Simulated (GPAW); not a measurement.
**Ballistic transport through a Ru chain with one Na atom in line, from relaxation to T(E)**

Aim: the conductance of a Ru chain with one Na atom in line after relaxation, and whether geometry, basis or functional moves it most.

Calculated with GPAW 26.7.0; GPAW LCAO, PAW setups; relaxation of the junction within the symmetry of its start, lead ends held, in the first sound run; inputs show where later runs differ.

### Step 1. The starting structure

The cell holds 17 atoms: 16 Ru and 1 Na. Cell: a = 9.000 Å, b = 9.000 Å, c = 39.071 Å, α = 90.0°, β = 90.0°, γ = 90.0°. Regions: left lead, 8 atoms (8 Ru); channel, 1 atom (1 Na); right lead, 8 atoms (8 Ru). Vacuum lies along a and b. The structure is stacked along c, and the current runs across the ab planes.

### Step 2. Relaxing the atoms

Transmission follows bond lengths closely, so the atoms between the held lead ends are relaxed first, within whatever symmetry the start has.

run.py reads:

```python
import json
from ase import Atoms
from ase.constraints import FixAtoms
from ase.optimize import BFGS
from gpaw import GPAW, FermiDirac

device = Atoms(
    ['Ru', 'Ru', 'Ru', 'Ru', 'Ru', 'Ru', 'Ru', 'Ru', 'Na', 'Ru', 'Ru', 'Ru', 'Ru', 'Ru', 'Ru', 'Ru', 'Ru'],
    positions=[
        [4.50000, 4.50000, 1.12500],
        [4.50000, 4.50000, 3.37500],
        [4.50000, 4.50000, 5.62500],
        [4.50000, 4.50000, 7.87500],
        [4.50000, 4.50000, 10.12500],
        [4.50000, 4.50000, 12.37500],
        [4.50000, 4.50000, 14.62500],
        [4.50000, 4.50000, 16.87500],
        [4.50000, 4.50000, 19.53570],
        [4.50000, 4.50000, 22.19640],
        [4.50000, 4.50000, 24.44640],
        [4.50000, 4.50000, 26.69640],
        [4.50000, 4.50000, 28.94640],
        [4.50000, 4.50000, 31.19640],
        [4.50000, 4.50000, 33.44640],
        [4.50000, 4.50000, 35.69640],
        [4.50000, 4.50000, 37.94640]],
    cell=[[9.0, 0.0, 0.0], [0.0, 9.0, 0.0], [0.0, 0.0, 39.0714]],
    pbc=True)

device.set_constraint(FixAtoms([0, 1, 2, 3, 4, 5, 6, 10, 11, 12, 13, 14, 15, 16]))
device.calc = GPAW(mode='lcao', basis='dzp', xc='PBE', h=0.18,
                   kpts={'size': (1, 1, 2), 'gamma': True},
                   symmetry={'tolerance': 1e-3, 'extra_ids': [1, 1, 1, 1, 1, 1, 1, 0, 0, 0, 1, 1, 1, 1, 1, 1, 1]},
                   occupations=FermiDirac(0.1), maxiter=250,
                   mixer=dict(beta=0.1, nmaxold=8, weight=100.0),
                   convergence=dict(density=0.0001), txt='relax.txt')
path = []
opt = BFGS(device, maxstep=0.15)
opt.attach(lambda: path.append((device.get_potential_energy(), device.positions.tolist(), device.get_forces().tolist())))
relaxed = bool(opt.run(fmax=0.05, steps=50))
json.dump(dict(relaxed=relaxed, path=path, positions=device.positions.tolist(), moments=device.get_magnetic_moments().tolist(),
               forces=device.get_forces(apply_constraint=False).tolist()), open('result.json', 'w'))
```

The run is started by

```bash
> OMP_NUM_THREADS=1 OPENBLAS_NUM_THREADS=1 python run.py
```

What it wrote:

```text
Step          Energy          fmax
BFGS:    0      -73.398282        2.556186
BFGS:    1      -73.563787        1.949745
BFGS:    2      -73.717909        0.889787
BFGS:    3      -73.742629        0.166938
BFGS:    4      -73.743718        0.014754
```

The job ended after 15 min (1 thread of Arm Neoverse V2, shared host; peak memory 2 GiB).

The steps of the relaxation:

| step | energy less that of the first step (eV) | largest force (eV/Å) |
| --- | --- | --- |
| 1 | 0.0000 | 2.5562 |
| 2 | -0.1776 | 1.9497 |
| 3 | -0.3677 | 0.8898 |
| 4 | -0.3819 | 0.1669 |
| 5 | -0.3847 | 0.0148 |

The atoms that moved most (Å):

```csv
atom,dx,dy,dz,length
Ru10,0.000,0.000,0.123,0.123
Ru8,0.000,0.000,-0.123,0.123
```

The relaxation lowered the energy of the cell by 0.385 eV (energies extrapolated to zero smearing; the optimiser's log prints free energies). The largest force left on a free atom is 0.015 eV/Å.

### Step 3. GPAW, dzp

Localised orbitals split the wire into layers that couple to their neighbours alone, which is what the Green's function method needs; double zeta with polarisation is the usual level for numbers.

This step: GPAW LCAO, PAW setups; Landauer transmission from Green's functions with principal layers (ASE), zero bias (GPAW 26.7.0).

run.py reads:

```python
import json
import numpy as np
from ase import Atoms
from ase.transport.calculators import TransportCalculator
from gpaw import GPAW, FermiDirac
from gpaw.lcao.tools import get_lcao_hamiltonian
from scipy.linalg import eigh

# The junction with lead layers at both ends, along the third cell vector
device = Atoms(
    ['Ru', 'Ru', 'Ru', 'Ru', 'Ru', 'Ru', 'Ru', 'Ru', 'Na', 'Ru', 'Ru', 'Ru', 'Ru', 'Ru', 'Ru', 'Ru', 'Ru'],
    positions=[
        [4.50000, 4.50000, 1.12500],
        [4.50000, 4.50000, 3.37500],
        [4.50000, 4.50000, 5.62500],
        [4.50000, 4.50000, 7.87500],
        [4.50000, 4.50000, 10.12500],
        [4.50000, 4.50000, 12.37500],
        [4.50000, 4.50000, 14.62500],
        [4.50000, 4.50000, 16.75206],
        [4.50000, 4.50000, 19.53570],
        [4.50000, 4.50000, 22.31934],
        [4.50000, 4.50000, 24.44640],
        [4.50000, 4.50000, 26.69640],
        [4.50000, 4.50000, 28.94640],
        [4.50000, 4.50000, 31.19640],
        [4.50000, 4.50000, 33.44640],
        [4.50000, 4.50000, 35.69640],
        [4.50000, 4.50000, 37.94640]],
    cell=[[9.0, 0.0, 0.0], [0.0, 9.0, 0.0], [0.0, 0.0, 39.0714]],
    pbc=True)

# One principal layer of the lead: the first 5 atoms of the device
lead = Atoms(
    ['Ru', 'Ru', 'Ru', 'Ru', 'Ru'],
    positions=[
        [4.50000, 4.50000, 1.12500],
        [4.50000, 4.50000, 3.37500],
        [4.50000, 4.50000, 5.62500],
        [4.50000, 4.50000, 7.87500],
        [4.50000, 4.50000, 10.12500]],
    cell=[[9.0, 0.0, 0.0], [0.0, 9.0, 0.0], [0.0, 0.0, 11.25]],
    pbc=True)

settings = dict(mode='lcao', basis='dzp', xc='PBE', h=0.2,
                occupations=FermiDirac(0.1), maxiter=250,
                mixer=dict(beta=0.1, nmaxold=8, weight=100.0),
                convergence=dict(density=0.0001))
energies = np.arange(-2, 2 + 1e-9, 0.025)
eta = 0.0001
n1, n2 = 1, 1
# k and -k transmit alike, so half of the mesh across the current serves
mesh = [(i, j) for i in range(n1) for j in range(n2) if (i, j) <= (-i % n1, -j % n2)]
weights = np.array([1 if (i, j) == (-i % n1, -j % n2) else 2 for i, j in mesh]) / (n1 * n2)

# [... helper functions left out ...]
fermi_lead = ground_state(lead, (1, 1, 10), 'lead.txt')
fermi_device = ground_state(device, (1, 1, 2), 'device.txt')
# [... loop over the mesh left out, but for ...]
        # Shift the lead onto the potential of the device's first layer
        shift = ((H[:, 0, 0] - H0[:, 0, 0]) / S0[0, 0]).real.mean()
# [...]
kT = 8.617333e-5 * 300
bias = [0.1, 0.2, 0.5, 1.0, 1.5, 2.0]
# [... integrals and printing left out ...]
```

What it wrote:

```text
basis functions: device 481, principal layer 145
Fermi level: lead -3.4328 eV, device -3.3032 eV; lead shifted by -0.0130 eV
largest coupling past the next layer 2.00e-05 eV, largest misfit of the first layer 0.081 eV
  E-E_F (eV)   T (one spin)  [channel counts left out]
    -2.000    5.0610e-03
    -1.975    5.1782e-03
    -1.950    5.2976e-03
    -1.925    5.4196e-03
    -1.900    5.5440e-03
    -1.875    5.6712e-03
    -1.850    5.8011e-03
    -1.825    5.9341e-03
    -1.800    6.0702e-03
    -1.775    6.2096e-03
    -1.750    6.3527e-03
    -1.725    6.4996e-03
    -1.700    6.6507e-03
    -1.675    6.8064e-03
    -1.650    6.9671e-03
    -1.625    7.1332e-03
[...]
1.825    9.2246e-01
     1.850    9.2408e-01
     1.875    9.2471e-01
     1.900    9.2419e-01
     1.925    9.2237e-01
     1.950    9.1906e-01
     1.975    9.1404e-01
     2.000    9.0709e-01
conductance at 300 K: 0.66691 G0 a cell; thermopower -2.193 uV/K
current from the zero-bias T(E) at 0.1 V: 5.1641 uA
current from the zero-bias T(E) at 0.2 V: 10.31 uA
current from the zero-bias T(E) at 0.5 V: 25.469 uA
current from the zero-bias T(E) at 1.0 V: 49.223 uA
current from the zero-bias T(E) at 1.5 V: 71.572 uA
current from the zero-bias T(E) at 2.0 V: 93.965 uA
```

Wall time 4.3 min (1 thread); peak memory 1.5 GiB.

This step gave:

```
conductance                                    : 0.6669 G₀
largest coupling past the next principal layer : 2.00e-5 eV
largest misfit of the first principal layer    : 0.08090 eV
shift that aligns the lead                     : -0.01295 eV
basis functions of the junction                : 481
basis functions of a principal layer           : 145
transmission at the Fermi level (one spin)     : 0.6680
```

One spin. Transmission, zone mean against energy, zero at the Fermi level:

energy (eV), transmission, zone mean and a bar:
```
   -2.000      0.005 
   -1.900      0.006 
   -1.800      0.006 
   -1.700      0.007 
   -1.600      0.007 
   -1.500      0.008 
   -1.400      0.009 
   -1.300      0.002 
   -1.275      0.950 ##############################
   -1.200      0.498 ################
   -1.100      0.389 ############
   -1.000      0.382 ############
   -0.900      0.391 ############
   -0.800      0.394 ############
   -0.700      0.398 #############
   -0.600      0.415 #############
   -0.500      0.450 ##############
   -0.400      0.499 ################
   -0.300      0.555 #################
   -0.200      0.604 ###################
   -0.100      0.643 ####################
    0.000      0.668 #####################
    0.100      0.683 ######################
    0.200      0.694 ######################
    0.300      0.704 ######################
    0.400      0.715 #######################
    0.500      0.726 #######################
    0.600      0.736 #######################
    0.700      0.746 ########################
    0.800      0.757 ########################
    0.900      0.768 ########################
    1.000      0.780 #########################
    1.100      0.794 #########################
    1.200      0.808 ##########################
    1.300      0.824 ##########################
    1.400      0.839 ##########################
    1.500      0.854 ###########################
    1.600      0.869 ###########################
    1.700      0.903 ############################
    1.800      0.920 #############################
    1.900      0.924 #############################
    2.000      0.907 #############################
```

Not self-consistent under bias; the bias window is split evenly. Table of current through one cell, from the zero-bias transmission by bias:

```csv
bias (V),"current through one cell, from the zero-bias transmission (μA)"
0.100,5.16
0.200,10.3
0.500,25.5
1.000,49.2
1.500,71.6
2.000,94.0
```

Table of transmission of the three most open eigenchannels by energy, zero at the Fermi level:

```csv
energy (eV),channel 1,channel 2,channel 3
-2.000,0.00472,1.7e-4,1.7e-4
-1.800,0.00563,2.2e-4,2.2e-4
-1.600,0.00674,2.8e-4,2.8e-4
-1.400,0.00834,3.8e-4,3.8e-4
-1.200,0.497,5.2e-4,5.2e-4
-1.000,0.381,7.5e-4,7.5e-4
-0.800,0.392,0.00112,0.00112
-0.600,0.411,0.00172,0.00172
-0.400,0.494,0.00264,0.00264
-0.200,0.596,0.00388,0.00388
0.000,0.657,0.00535,0.00535
0.200,0.680,0.00697,0.00697
0.400,0.697,0.00892,0.00892
0.600,0.713,0.0117,0.0117
0.800,0.724,0.0160,0.0160
1.000,0.734,0.0227,0.0227
1.200,0.744,0.0320,0.0320
1.400,0.753,0.0431,0.0431
1.600,0.760,0.0544,0.0544
1.800,0.798,0.0611,0.0611
2.000,0.818,0.0446,0.0446
```

Couplings past the next layer reach 2.0e-5 eV, small enough to drop; the matrix elements of the cell's first layer differ from the bulk lead's by up to 0.081 eV. That layer keeps its own values in the calculation, and only beyond it is the lead taken as perfect. The Fermi levels of lead and junction count from different zeros of potential, one for each periodic cell; with both set to zero, the small remaining shift is what aligns them. By hand: G = 0.6669 × 77.48 μS = 51.7 μS, a resistance of 19.4 kΩ; at 0.1 V a linear junction would pass 5.17 μA, and the integral over the bias window gives 5.16 μA.

### Step 4. GPAW, szp: basis = "szp(dzp)"

One radial function a shell plus polarisation makes the matrices smaller; the question is what that costs.

run.py, as its differences from that of step 3:

```diff
@@ -44,3 +44,3 @@
 
-settings = dict(mode='lcao', basis='dzp', xc='PBE', h=0.2,
+settings = dict(mode='lcao', basis='szp(dzp)', xc='PBE', h=0.2,
                 occupations=FermiDirac(0.1), maxiter=250,
```

What it wrote:

```text
basis functions: device 266, principal layer 80
Fermi level: lead -3.4678 eV, device -3.3409 eV; lead shifted by -0.0152 eV
largest coupling past the next layer 2.01e-05 eV, largest misfit of the first layer 0.085 eV
  E-E_F (eV)   T (one spin)  [channel counts left out]
    -2.000    4.0221e-03
    -1.975    4.1090e-03
    -1.950    4.1979e-03
    -1.925    4.2891e-03
    -1.900    4.3826e-03
    -1.875    4.4788e-03
    -1.850    4.5776e-03
    -1.825    4.6796e-03
    -1.800    4.7848e-03
    -1.775    4.8936e-03
    -1.750    5.0065e-03
    -1.725    5.1238e-03
    -1.700    5.2461e-03
    -1.675    5.3740e-03
    -1.650    5.5083e-03
    -1.625    5.6499e-03
[...]
1.825    8.7885e-01
     1.850    8.7873e-01
     1.875    8.7760e-01
     1.900    8.7535e-01
     1.925    8.7178e-01
     1.950    8.6673e-01
     1.975    8.6000e-01
     2.000    8.5135e-01
conductance at 300 K: 0.65393 G0 a cell; thermopower -2.883 uV/K
current from the zero-bias T(E) at 0.1 V: 5.0627 uA
current from the zero-bias T(E) at 0.2 V: 10.102 uA
current from the zero-bias T(E) at 0.5 V: 24.891 uA
current from the zero-bias T(E) at 1.0 V: 48.105 uA
current from the zero-bias T(E) at 1.5 V: 70.461 uA
current from the zero-bias T(E) at 2.0 V: 93.044 uA
```

Run time: 2.4 min. Hardware: 1 thread; peak memory 1.4 GiB.

This step gave:

| Property | Result |
| --- | --- |
| conductance | 0.6539 G₀ |
| largest coupling past the next principal layer | 2.01e-5 eV |
| largest misfit of the first principal layer | 0.08533 eV |
| shift that aligns the lead | -0.01517 eV |
| basis functions of the junction | 266 |
| basis functions of a principal layer | 80 |
| transmission at the Fermi level (one spin) | 0.6554 |

One spin. Table of transmission, zone mean by energy, zero at the Fermi level:

```
energy (eV)  transmission, zone mean
     -2.000                  0.00402
     -1.900                  0.00438
     -1.800                  0.00478
     -1.700                  0.00525
     -1.600                  0.00580
     -1.500                  0.00651
     -1.400                  0.00758
     -1.300                  0.00993
     -1.200                  0.00251
     -1.175                    0.971
     -1.100                    0.446
     -1.000                    0.393
     -0.900                    0.397
     -0.800                    0.401
     -0.700                    0.406
     -0.600                    0.417
     -0.500                    0.441
     -0.400                    0.478
     -0.300                    0.527
     -0.200                    0.578
     -0.100                    0.623
      0.000                    0.655
      0.100                    0.675
      0.200                    0.687
      0.300                    0.697
      0.400                    0.708
      0.500                    0.721
      0.600                    0.734
      0.700                    0.746
      0.800                    0.759
      0.900                    0.771
      1.000                    0.783
      1.100                    0.795
      1.200                    0.806
      1.300                    0.816
      1.400                    0.824
      1.500                    0.831
      1.600                    0.838
      1.700                    0.868
      1.800                    0.878
      1.900                    0.875
      2.000                    0.851
```

Not self-consistent under bias; the bias window is split evenly. Current through one cell, from the zero-bias transmission against bias:

```
bias (V)  current through one cell, from the zero-bias transmission (μA)
   0.100                                                            5.06
   0.200                                                            10.1
   0.500                                                            24.9
   1.000                                                            48.1
   1.500                                                            70.5
   2.000                                                            93.0
```

Transmission of the three most open eigenchannels against energy, zero at the Fermi level:

```csv
energy (eV),channel 1,channel 2 = channel 3
-2.000,0.00375,1.4e-4
-1.900,0.00406,1.6e-4
-1.800,0.00442,1.8e-4
-1.700,0.00482,2.1e-4
-1.600,0.00531,2.5e-4
-1.500,0.00594,2.9e-4
-1.400,0.00690,3.4e-4
-1.300,0.00912,4.0e-4
-1.200,0.00154,4.8e-4
-1.100,0.444,5.9e-4
-1.000,0.391,7.2e-4
-0.900,0.395,8.8e-4
-0.800,0.399,0.00110
-0.700,0.403,0.00137
-0.600,0.414,0.00172
-0.500,0.436,0.00215
-0.400,0.473,0.00268
-0.300,0.520,0.00329
-0.200,0.570,0.00398
-0.100,0.614,0.00473
0.000,0.644,0.00550
0.100,0.662,0.00629
0.200,0.672,0.00710
0.300,0.681,0.00795
0.400,0.689,0.00890
0.500,0.700,0.0100
0.600,0.710,0.0113
0.700,0.719,0.0130
0.800,0.727,0.0151
0.900,0.734,0.0176
1.000,0.740,0.0207
1.100,0.745,0.0242
1.200,0.748,0.0280
1.300,0.750,0.0320
1.400,0.750,0.0359
1.500,0.752,0.0394
1.600,0.753,0.0421
1.700,0.782,0.0433
1.800,0.795,0.0415
1.900,0.807,0.0340
2.000,0.819,0.0161
```

The conductance, 0.654 G₀, lies 1.9 % below that of the dzp run.

### Step 5. Minimal basis

One function for each valence shell of the setup, as for a first survey of a large system.

run.py, as its differences from that of step 4:

```diff
@@ -44,3 +44,3 @@
 
-settings = dict(mode='lcao', basis='szp(dzp)', xc='PBE', h=0.2,
+settings = dict(mode='lcao', basis='sz(dzp)', xc='PBE', h=0.2,
                 occupations=FermiDirac(0.1), maxiter=250,
```

What it wrote:

```text
basis functions: device 215, principal layer 65
Fermi level: lead -3.5085 eV, device -3.3730 eV; lead shifted by -0.0200 eV
largest coupling past the next layer 2.00e-05 eV, largest misfit of the first layer 0.093 eV
  E-E_F (eV)   T (one spin)  [channel counts left out]
    -2.000    4.8873e-03
    -1.975    4.9986e-03
    -1.950    5.1125e-03
[...]
1.975    8.9076e-01
     2.000    8.8489e-01
conductance at 300 K: 0.65808 G0 a cell; thermopower -2.98 uV/K
current from the zero-bias T(E) at 0.1 V: 5.0944 uA
current from the zero-bias T(E) at 0.2 V: 10.163 uA
current from the zero-bias T(E) at 0.5 V: 25.004 uA
current from the zero-bias T(E) at 1.0 V: 48.132 uA
current from the zero-bias T(E) at 1.5 V: 70.07 uA
current from the zero-bias T(E) at 2.0 V: 92.271 uA
```

Run time: 1.9 min. Hardware: 1 thread; peak memory 1.4 GiB.

Numbers from this step:

```yaml
conductance: 0.6581 G₀
largest_coupling_past_the_next_principal_layer: 2.00e-5 eV
largest_misfit_of_the_first_principal_layer: 0.09292 eV
shift_that_aligns_the_lead: -0.01996 eV
basis_functions_of_the_junction: 215
basis_functions_of_a_principal_layer: 65
transmission_at_the_fermi_level_one_spin: 0.6597
```

The conductance, 0.658 G₀, lies 1.3 % below that of the dzp run.

(Continued in part 2 of 2.)

[Logs are printed without paths, hosts, clocks, repeated set-up lines and the standing remarks that a program may print on its own settings, such as how far it seeks lower states.]

[Hosts, paths, dates, database ids (printed as entryN), source tags and the programs' standing remarks are cut or masked in the printed files.]
